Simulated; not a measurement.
# The Hf2CO2 MXene monolayer under a gate

Wanted: Fermi level and gate voltage of the Hf2CO2 MXene monolayer as it is charged.

Program: an electronic-structure code. Level of theory: plane-wave DFT, PBE-D3(BJ), built-in PAW. Results are calculated unless marked as measured.

**1. The starting structure**

The cell holds 5 atoms: 2 O, 2 Hf and 1 C. Cell: a = 3.289 Å, b = 3.289 Å, c = 40.953 Å, α = 90.0°, β = 90.0°, γ = 120.0°. Vacuum lies along c.

**2. Relaxing the slab**

The starting cell is a guess, so the in-plane lattice and the atoms are relaxed first, with the slab cut off from its images along the normal.

Input file input.yaml:

```yaml
crystal:
  lattice:
    - [3.289, 0.0, 0.0]
    - [-1.6445, 2.848357553, 0.0]
    - [0.0, 0.0, 40.9529467957]
  atoms:
    - { symbol: O, position: [0.3333333333, 0.6666666667, 0.4395288107] }
    - { symbol: Hf, position: [0.6666666667, 0.3333333333, 0.4683111504] }
    - { symbol: C, position: [0.0, 0.0, 0.5] }
    - { symbol: Hf, position: [0.3333333333, 0.6666666667, 0.5316888496] }
    - { symbol: O, position: [0.6666666667, 0.3333333333, 0.5604711893] }
  periodic: [true, true, false]
kpoints:
  mp_grid: { grid: [12, 12, 1] }
hamiltonian:
  xc: pbe
  dispersion: d3bj
scf:
  occupations: { method: fermi_dirac, width: 0.05 }
  convergence: { dr2_threshold: 1.0e-09 }
relax:
  f_tol: 0.004
  max_steps: 90
  cell: {}
output:
  write_potential: true
  write_density: true
  volumetric_format: npy
```

On the command line:

```sh
> dft run input.yaml --threads 4 --pin off --max-ram 16384MiB --backend cpu --events-out ev --progress --plain --runs-dir out
```

Numbers of over 12 decimals in the logs are rounded to 6 here.

Output:

```text
Warning: relax.cell: scf.convergence.dr2_threshold = 1e-9 eV is looser than the 2.23622978781e-10 eV advised for a relaxation that steers and ends on the stress (1e-10 eV for each atom of the cell: 5, times the square of relax.cell.stress_2d_tol = 0.05 N/m over 15.0 Å (the atoms' height at the walk's start and 5 Å past either face), 3.344e-2 GPa, over a crystal's default 0.05). What an SCF threshold leaves in a stress goes as its square root, and in the free energy as the threshold itself, and one threshold admits the most on a small cell: [figures from the program's tests cut] Set scf.convergence.dr2_threshold to 2.23622978781e-10 eV or tighter. [rest of the remark cut]
Engine: dft, x86_64-unknown-linux-gnu
Pseudopotentials: kind: paw
Pseudopotential: O, paw, valence charge 6, recommended cutoff 420 eV (normal), O.paw
Pseudopotential: Hf, paw, valence charge 26, recommended cutoff 420 eV (normal), Hf.paw
Pseudopotential: C, paw, valence charge 4, recommended cutoff 420 eV (normal), C.paw
Functional definition: PBE
  parameter kappa = 0.804
  parameter beta = 0.066725
  exchange = pbe_x(kappa = kappa, mu = beta*pi^2/3)
  correlation = pbe_c(beta = beta)
Crystal: 5 atoms, lattice volume = 383.657 Å³
Basis set: ecut = 420 eV, 7625 PW (Γ), exchange–correlation on 48×48×576 points (8 copies of the dense FFT grid, shifted against one another)
Bands: 41, of which v1, the nominal top of the filled ones, is band 34 counted from 1 (33 counted from 0)
Symmetry: 12 space group operations
Space group: P-3m1 (ITA 164), of the structure as read, at distance tolerance 7.3e-5 Å
k-points: 19 of 144
Non-local potential: O, projectors of the file, l = 0: 2, l = 1: 2, l = 2: 1
Non-local potential: Hf, projectors of the file, l = 0: 3, l = 1: 2, l = 2: 2, l = 3: 3
Non-local potential: C, projectors of the file, l = 0: 2, l = 1: 2, l = 2: 1
PAW form: soft (Blöchl's): semilocal exchange-correlation on the pseudo side does not see the compensation charge
PAW one-centre angular grid: O, 110 points (default); XC on 64 Gauss nodes
PAW one-centre angular grid: Hf, 590 points (default); XC on 64 Gauss nodes
PAW one-centre angular grid: C, 110 points (default); XC on 64 Gauss nodes
Initial density: superposition of atomic densities (neutral atoms: chi_scale 0, normalization atom), corrected by the library's trained network
Initial wavefunctions: pseudopotential atomic-orbital guess
Functional: x = pbe(κ = 0.804, μ = 0.219515), c = pbe(β = 0.066725)
SCF iter   1: F=—  HF=-32834.898001 eV  |F-HF|=—  |Δ(HF+E_count)|=         —  Δρ=2.38e-3  dr2=2.80e-2  ethr=1.77e-3  ⟨swp⟩=12.4  Hψ=4746  notcnv=0  defer=10
preconditioner: auto → Resta (q_TF=auto, 2.045 Å⁻¹)  ε∞=1.8  [insulator: Δε(μ)=0.844 eV  Ē_g=17.239 eV  σ=0.050 eV  W_gap=1.00  n_scr=26 (ndim 8)  ℏωp=15.2 eV  f_vac=0.814  D(μ)=0.00/eV (n_scr^D=0)  ε∞_Penn≈1.8  vacuum switching on, ρ_ref=2.2e-2 e/Å³]
SCF iter   2: F=—  HF=-32834.892632 eV  |F-HF|=—  |Δ(HF+E_count)|=   5.37e-3  Δρ=1.16e-3  dr2=6.28e-3  ethr=4.12e-5  ⟨swp⟩=3.7  Hψ=2136  notcnv=0  defer=28
SCF iter   3: F=—  HF=-32834.892284 eV  |F-HF|=—  |Δ(HF+E_count)|=   3.48e-4  Δρ=7.50e-4  dr2=3.54e-3  ethr=9.23e-6  ⟨swp⟩=3.1  Hψ=1677  notcnv=0  defer=28
SCF iter   4: F=—  HF=-32834.892032 eV  |F-HF|=—  |Δ(HF+E_count)|=   2.52e-4  Δρ=4.18e-4  dr2=8.37e-4  ethr=5.20e-6  ⟨swp⟩=2.8  Hψ=1433  notcnv=0  defer=28
SCF iter   5: F=—  HF=-32834.891955 eV  |F-HF|=—  |Δ(HF+E_count)|=   7.70e-5  Δρ=1.11e-4  dr2=3.11e-5  ethr=1.23e-6  ⟨swp⟩=3.2  Hψ=1433  notcnv=0  defer=28
SCF iter   6: F=—  HF=-32834.892053 eV  |F-HF|=—  |Δ(HF+E_count)|=   9.81e-5  Δρ=3.87e-5  dr2=4.50e-6  ethr=4.57e-8  ⟨swp⟩=3.5  Hψ=1868  notcnv=0  defer=28
SCF iter   7: F=—  HF=-32834.892045 eV  |F-HF|=—  |Δ(HF+E_count)|=   8.28e-6  Δρ=1.13e-5  dr2=3.29e-7  ethr=6.62e-9  ⟨swp⟩=3.2  Hψ=1781  notcnv=0  defer=28
SCF iter   8: F=—  HF=-32834.892045 eV  |F-HF|=—  |Δ(HF+E_count)|=   2.17e-7  Δρ=2.99e-6  dr2=1.93e-8  ethr=4.84e-10  ⟨swp⟩=3.5  Hψ=1788  notcnv=0  defer=28
SCF iter   9: F=-32834.892045 eV  HF=-32834.892045 eV  |F-HF|=4.71e-9  |Δ(HF+E_count)|=   6.47e-8  Δρ=5.76e-7  dr2=6.50e-10  ethr=1.47e-12  ⟨swp⟩=12.2  Hψ=9020  notcnv=0
SCF 1 converged in 9 iterations: F = -32834.892045 eV  dr2 = 6.50e-10
  greatest PAW one-centre occupation: 0.999 electrons in one spin orbital (limit 2), on the Hf atom at site 3 (counted from 0), in its partial waves of l = 0
relax step   1: F+E_penalty+E_count = -32834.89204524 eV  Δ(F+E_penalty+E_count) = +0.000e0 eV  max|allowed force component| = 4.495e0 eV/Å  Δτ_max = 0.0000 Å  P = -8.105 N/m  Ω = 383.657 Å³  fix = [c, alpha, beta]  reactions: c -0.000 N/m  (9 SCF iters, accepted)
Crystal: 5 atoms, lattice volume = 379.536 Å³
Basis set: ecut = 420 eV, 7553 PW (Γ), exchange–correlation on 48×48×576 points (8 copies of the dense FFT grid, shifted against one another)
Initial density: handed on by an earlier stage of this run
Initial wavefunctions: those handed on with the density
iter 1 solved again at ethr=1.93e-3 eV; its pass at ethr=3.10e-3 eV (dr2=1.31e0 eV) is discarded
SCF iter   1: F=—  HF=-32835.885298 eV  |F-HF|=—  |Δ(HF+E_count)|=         —  Δρ=1.42e-2  dr2=1.31e0  ethr=1.93e-3  ⟨swp⟩=1.8  Hψ=5484  notcnv=0
preconditioner: auto → Resta (q_TF=auto, 2.048 Å⁻¹)  ε∞=1.7  [insulator: Δε(μ)=0.951 eV  Ē_g=17.655 eV  σ=0.050 eV  W_gap=1.00  n_scr=26 (ndim 8)  ℏωp=15.2 eV  f_vac=0.811  D(μ)=0.00/eV (n_scr^D=0)  ε∞_Penn≈1.7  vacuum switching on, ρ_ref=2.3e-2 e/Å³]
SCF iter   2: F=—  HF=-32835.481830 eV  |F-HF|=—  |Δ(HF+E_count)|=   4.03e-1  Δρ=5.91e-3  dr2=1.17e-1  ethr=1.93e-3  ⟨swp⟩=4.4  Hψ=2116  notcnv=0  defer=7
SCF iter   3: F=—  HF=-32835.459340 eV  |F-HF|=—  |Δ(HF+E_count)|=   2.25e-2  Δρ=2.52e-3  dr2=3.39e-2  ethr=1.73e-4  ⟨swp⟩=4.4  Hψ=1838  notcnv=0  defer=21
SCF iter   4: F=—  HF=-32835.455954 eV  |F-HF|=—  |Δ(HF+E_count)|=   3.39e-3  Δρ=1.22e-3  dr2=5.78e-3  ethr=4.98e-5  ⟨swp⟩=3.0  Hψ=1492  notcnv=0  defer=23
SCF iter   5: F=—  HF=-32835.455928 eV  |F-HF|=—  |Δ(HF+E_count)|=   2.65e-5  Δρ=6.08e-4  dr2=9.60e-4  ethr=8.50e-6  ⟨swp⟩=2.9  Hψ=1616  notcnv=0  defer=25
SCF iter   6: F=—  HF=-32835.456046 eV  |F-HF|=—  |Δ(HF+E_count)|=   1.19e-4  Δρ=2.31e-4  dr2=1.39e-4  ethr=1.41e-6  ⟨swp⟩=3.2  Hψ=1593  notcnv=0  defer=24
SCF iter   7: F=—  HF=-32835.456072 eV  |F-HF|=—  |Δ(HF+E_count)|=   2.60e-5  Δρ=7.21e-5  dr2=1.18e-5  ethr=2.05e-7  ⟨swp⟩=2.9  Hψ=1762  notcnv=0  defer=24
SCF iter   8: F=—  HF=-32835.456097 eV  |F-HF|=—  |Δ(HF+E_count)|=   2.41e-5  Δρ=2.53e-5  dr2=1.27e-6  ethr=1.73e-8  ⟨swp⟩=3.2  Hψ=1824  notcnv=0  defer=24
[...]
SCF iter  10: F=-32835.764606 eV  HF=-32835.764606 eV  |F-HF|=1.38e-10  |Δ(HF+E_count)|=   7.57e-9  Δρ=2.70e-7  dr2=1.97e-10  ethr=1.47e-12  ⟨swp⟩=13.1  Hψ=7210  notcnv=0
SCF 3 converged in 10 iterations: F = -32835.764606 eV  dr2 = 1.97e-10
relax step   3: F+E_penalty+E_count = -32835.76460593 eV  Δ(F+E_penalty+E_count) = -3.085e-1 eV  max|allowed force component| = 2.584e-1 eV/Å  Δτ_max = 0.1429 Å  P = -4.456 N/m  Ω = 389.256 Å³  energy of the carried Pulay correction = -3.119e-3 eV  fix = [c, alpha, beta]  reactions: c -0.000 N/m  (10 SCF iters, accepted)
[...]
relax step   4: F+E_penalty+E_count = -32835.79884829 eV  Δ(F+E_penalty+E_count) = -3.424e-2 eV  max|allowed force component| = 6.882e-1 eV/Å  Δτ_max = 0.1359 Å  P = -0.396 N/m  Ω = 373.595 Å³  energy of the carried Pulay correction = +5.721e-3 eV  fix = [c, alpha, beta]  reactions: c -0.000 N/m  (10 SCF iters, accepted)
[...]
relax step   5: F+E_penalty+E_count = -32835.83661635 eV  Δ(F+E_penalty+E_count) = -3.777e-2 eV  max|allowed force component| = 6.847e-2 eV/Å  Δτ_max = 0.0600 Å  P = -0.071 N/m  Ω = 376.803 Å³  energy of the carried Pulay correction = +3.881e-3 eV  fix = [c, alpha, beta]  reactions: c -0.000 N/m  (10 SCF iters, accepted)
[...]
relax step   6: F+E_penalty+E_count = -32835.83681114 eV  Δ(F+E_penalty+E_count) = -1.948e-4 eV  max|allowed force component| = 1.308e-2 eV/Å  Δτ_max = 0.0074 Å  P = +0.006 N/m  Ω = 377.154 Å³  energy of the carried Pulay correction = +3.680e-3 eV  fix = [c, alpha, beta]  reactions: c +0.000 N/m  (7 SCF iters, accepted)
[...]
relax step   7: F+E_penalty+E_count = -32835.83683837 eV  Δ(F+E_penalty+E_count) = -2.723e-5 eV  max|allowed force component| = 9.615e-4 eV/Å  Δτ_max = 0.0005 Å  P = -0.001 N/m  Ω = 377.120 Å³  energy of the carried Pulay correction = +3.700e-3 eV  fix = [c, alpha, beta]  reactions: c -0.000 N/m  (6 SCF iters, accepted)
[...]
relax step   8: F+E_penalty+E_count = -32835.83364775 eV  Δ(F+E_penalty+E_count) = +3.191e-3 eV  max|allowed force component| = 1.747e-3 eV/Å  Δτ_max = 0.0000 Å  P = -0.074 N/m  Ω = 377.120 Å³  fix = [c, alpha, beta]  reactions: c -0.000 N/m  stress off target by 7.42e-2 N/m on what of the cell is left free  SCF on the basis re-selected at this cell (its energy is not comparable with the rows above)  (6 SCF iters)
[...]
relax step   9: F+E_penalty+E_count = -32835.83375080 eV  Δ(F+E_penalty+E_count) = -1.031e-4 eV  max|allowed force component| = 4.774e-4 eV/Å  Δτ_max = 0.0004 Å  P = +0.009 N/m  Ω = 376.953 Å³  energy of the carried Pulay correction = +9.453e-5 eV  fix = [c, alpha, beta]  reactions: c +0.000 N/m  (6 SCF iters, accepted)
iter 1 solved again at ethr=6.99e-8 eV; its pass at ethr=3.10e-3 eV (dr2=4.75e-5 eV) is discarded
SCF iter   1: F=—  HF=-32835.833610 eV  |F-HF|=—  |Δ(HF+E_count)|=         —  Δρ=2.22e-6  dr2=3.96e-9  ethr=6.99e-8  ⟨swp⟩=7.1  Hψ=9012  notcnv=0
eigensolver tolerance schedule: the retry pair's looser diagonalisation over-reported the residual by 12002.57 of it (diagonalisation noise at 0.37 of the residual, at the tolerance the schedule requests for it); recorded, not acted on — ethr = c·dr2/N_el stays at c = 1.0e-1
preconditioner: auto → Resta (q_TF=auto, 2.051 Å⁻¹)  ε∞=1.8  [insulator: Δε(μ)=0.969 eV  Ē_g=17.515 eV  σ=0.050 eV  W_gap=1.00  n_scr=26 (ndim 8)  ℏωp=15.3 eV  f_vac=0.819  D(μ)=0.00/eV (n_scr^D=0)  ε∞_Penn≈1.8  vacuum switching on, ρ_ref=2.2e-2 e/Å³]
SCF iter   2: F=—  HF=-32835.833623 eV  |F-HF|=—  |Δ(HF+E_count)|=   1.25e-5  Δρ=1.06e-6  dr2=1.42e-9  ethr=5.82e-12  ⟨swp⟩=6.8  Hψ=3759  notcnv=0
SCF iter   3: F=-32835.833623 eV  HF=-32835.833623 eV  |F-HF|=3.86e-10  |Δ(HF+E_count)|=  9.24e-10  Δρ=5.61e-7  dr2=3.50e-10  ethr=1.47e-12  ⟨swp⟩=21.4  Hψ=8491  notcnv=0
SCF 10 converged in 3 iterations: F = -32835.833623 eV  dr2 = 3.50e-10
relax step  10: F+E_penalty+E_count = -32835.83362294 eV  Δ(F+E_penalty+E_count) = +1.279e-4 eV  max|allowed force component| = 4.610e-4 eV/Å  Δτ_max = 0.0000 Å  P = +0.007 N/m  Ω = 376.953 Å³  fix = [c, alpha, beta]  reactions: c +0.000 N/m  stress off target by 7.37e-3 N/m on what of the cell is left free  SCF on the basis re-selected at this cell (its energy is not comparable with the rows above)  (3 SCF iters)
basis re-selected at this cell: Δ(F+E_penalty+E_count) = +1.279e-4 eV, ΔP = -0.001 N/m vs the last step (what re-selecting the basis moved, of the pressure what is left beyond the Pulay correction that the steps carried, after the strain that the cell walked since its last selection, with what the two solves' SCF thresholds leave and, on support functions, any second-order correction that the steps lacked; it is no m [...]
WARN: The output density's exchange-correlation potential varies sharply where the density is thin. Do not read a vacuum level from v_tot or v_xc, or from such a field of the output density. On a cell that repeats whose density bears no net charge and no dipole along the vacuum's axis use v_es (v_loc + v_h of the components); under efield.dipole_correction with no amplitude use v_es + v_field, which holds any externa [...]
SCF converged after 3 iterations
Free energy (F): -32835.833623 eV
Harris-Foulkes:  -32835.833623 eV  (|F-HF|=3.86e-10)
Internal energy: -32835.833620 eV  (E = F + TS)
E sigma→0 (E₀):  -32835.833621 eV
Entropy (-TS):   -0.000003 eV (-0.001 meV/atom)
Fermi energy:    -4.905715 eV
--- Per-component energies (eV) ---
  E_band       = -1461.889474
  E_kinetic    = 1282.420276
  E_local      = -392363.024311  (includes V_loc(G=0)·N_el)
  E_nonlocal   = -2363.998656
  E_hartree    = 194997.086228
  E_xc         = -796.234772
  E_vxc        = -780.965665  (∫ρ·V_xc dr)
  E_paw        = -14270.040949  (= ΣΔE_a)
  E_vpaw       = 2769.505724  (= ΣTr[D̂ρ^β])
  E_aug_tail   = 0.004901  (compensation charges beyond the density's cutoff)
  E_ewald      = 180678.881246
  E_disp       = -0.927583  (pairwise vdW)
  E_smearing   = -0.000003  (= −TS)
  E_closure    = -0.000000  (closes the sum)
  Σ components = -32835.833623   (vs F -32835.833623, Δ=0.00e0)
--- Forces (eV/Å), atoms counted from 1 ---
  atom   1  O     -0.00000000    -0.00000000    -0.00046096
  atom   2  Hf     0.00000000    -0.00000000     0.00016421
  atom   3  C      0.00000000    -0.00000000     0.00000000
  atom   4  Hf    -0.00000000     0.00000000    -0.00016421
  atom   5  O      0.00000000     0.00000000     0.00046096
  max |Σ_I F_I| component: 9.25e-18 eV/Å
--- 2D stress c σ (N/m, compression-positive) ---
        0.007369       0.000000       0.000000
        0.000000       0.007369       0.000000
        0.000000       0.000000       0.000000
  P = ½ c Tr σ = 0.0074 N/m
--- Band table (eV; the first three rows and the last of 19) ---
  k-point 0: bands = [... 30 lower, -9.6389, -6.7614, -5.3692, -5.3692, -3.1045, -3.1045, -2.7631, -1.4332, ... 3 higher]
  k-point 1: bands = [... 30 lower, -9.5111, -6.6056, -5.9622, -5.6244, -3.1753, -2.7863, -2.6158, -1.3776, ... 3 higher]
  k-point 2: bands = [... 30 lower, -9.2719, -7.0677, -6.3954, -6.0766, -3.5608, -2.2103, -2.1949, -1.3355, ... 3 higher]
  k-point 18: bands = [... 30 lower, -9.2500, -7.8586, -7.8152, -7.8152, -2.7662, -1.7629, -1.7629, -0.8398, ... 3 higher]
  the weakly bound empty levels are not read free of the cell's end (no_gap_told)
--- Relaxed structure (8 steps of the walk, 8 accepted, 2 SCFs on fresh bases) ---
  F+E_penalty+E_count = -32835.83362294 eV   max|allowed force component| = 4.610e-4 eV/Å   (the final SCF, on the basis selected at the relaxed cell)
  cell:  # Å, volume = 376.9527 Å³
    - [3.260135, 0.0, 0]
    - [-1.630067, 2.823360, 0]
    - [0, 0, 40.9529467957]
  atoms:
    - { symbol: O, position: [0.333333, 0.666667, 0.443470] }
    - { symbol: Hf, position: [0.666667, 0.333333, 0.466394] }
    - { symbol: C, position: [0, 0, 0.5] }
    - { symbol: Hf, position: [0.333333, 0.666667, 0.533606] }
    - { symbol: O, position: [0.666667, 0.333333, 0.556530] }
```

Run time: 65 s. Hardware: 4 threads of Intel Xeon Platinum 8259CL at 2.50GHz (Skylake/Cascade Lake), shared host; peak memory 0.96 GiB.

The steps of the relaxation:

```csv
step,energy less that of the first step (eV),largest force component (eV/Å),volume (Å³)
1,0.0000,4.4949,383.66
2,-0.5641,3.3115,379.54
3,-0.8726,0.2584,389.26
4,-0.9068,0.6882,373.60
5,-0.9446,0.0685,376.80
6,-0.9448,0.0131,377.15
7,-0.9448,0.0010,377.12
8*,-0.9416,0.0017,377.12
9,-0.9417,0.0005,376.95
10*,-0.9416,0.0005,376.95
```

Relaxation steps marked * repeat the geometry before them on a plane-wave basis chosen anew for their cell, so energy and pressure can jump there.

The run keeps the 12 symmetry operations that it works with, so distortions that break them were not tested.

```csv
cell as run,before,after,change
a (Å),3.289,3.260,-0.9 %
b (Å),3.289,3.260,-0.9 %
```

The atoms that moved most (Å, along periodic axes as changes of fractional coordinates times the final cell, across vacuum about the mean position):

```csv
atom,dx,dy,dz,length
O1,0.000,0.000,0.161,0.161
O5,0.000,0.000,-0.161,0.161
Hf4,0.000,0.000,0.078,0.078
Hf2,0.000,0.000,-0.078,0.078
```

Final coordinates:

```xyz
5
Lattice="3.2601 0.0000 0.0000 -1.6301 2.8234 0.0000 0.0000 0.0000 40.9529" Properties=species:S:1:pos:R:3
O     0.0000    1.8822   18.1614
Hf    1.6301    0.9411   19.1002
C     0.0000    0.0000   20.4765
Hf    0.0000    1.8822   21.8527
O     1.6301    0.9411   22.7915
```

The lattice constant a goes from 3.289 to 3.260 Å.

(Continued in part 2 of 3.)

[Logs are printed without paths, hosts, clocks, repeated set-up lines and the standing remarks that a program may print on its own settings, such as how far it seeks lower states.]

[Hosts, paths, dates, database ids (printed as entryN), source tags and the programs' standing remarks are cut or masked in the printed files.]

[Maps of the electrostatic potential energy from the program leave out the sawtooth potential of an applied field or a dipole correction, so their vacuum need not be flat; planar profiles and work functions include it.]
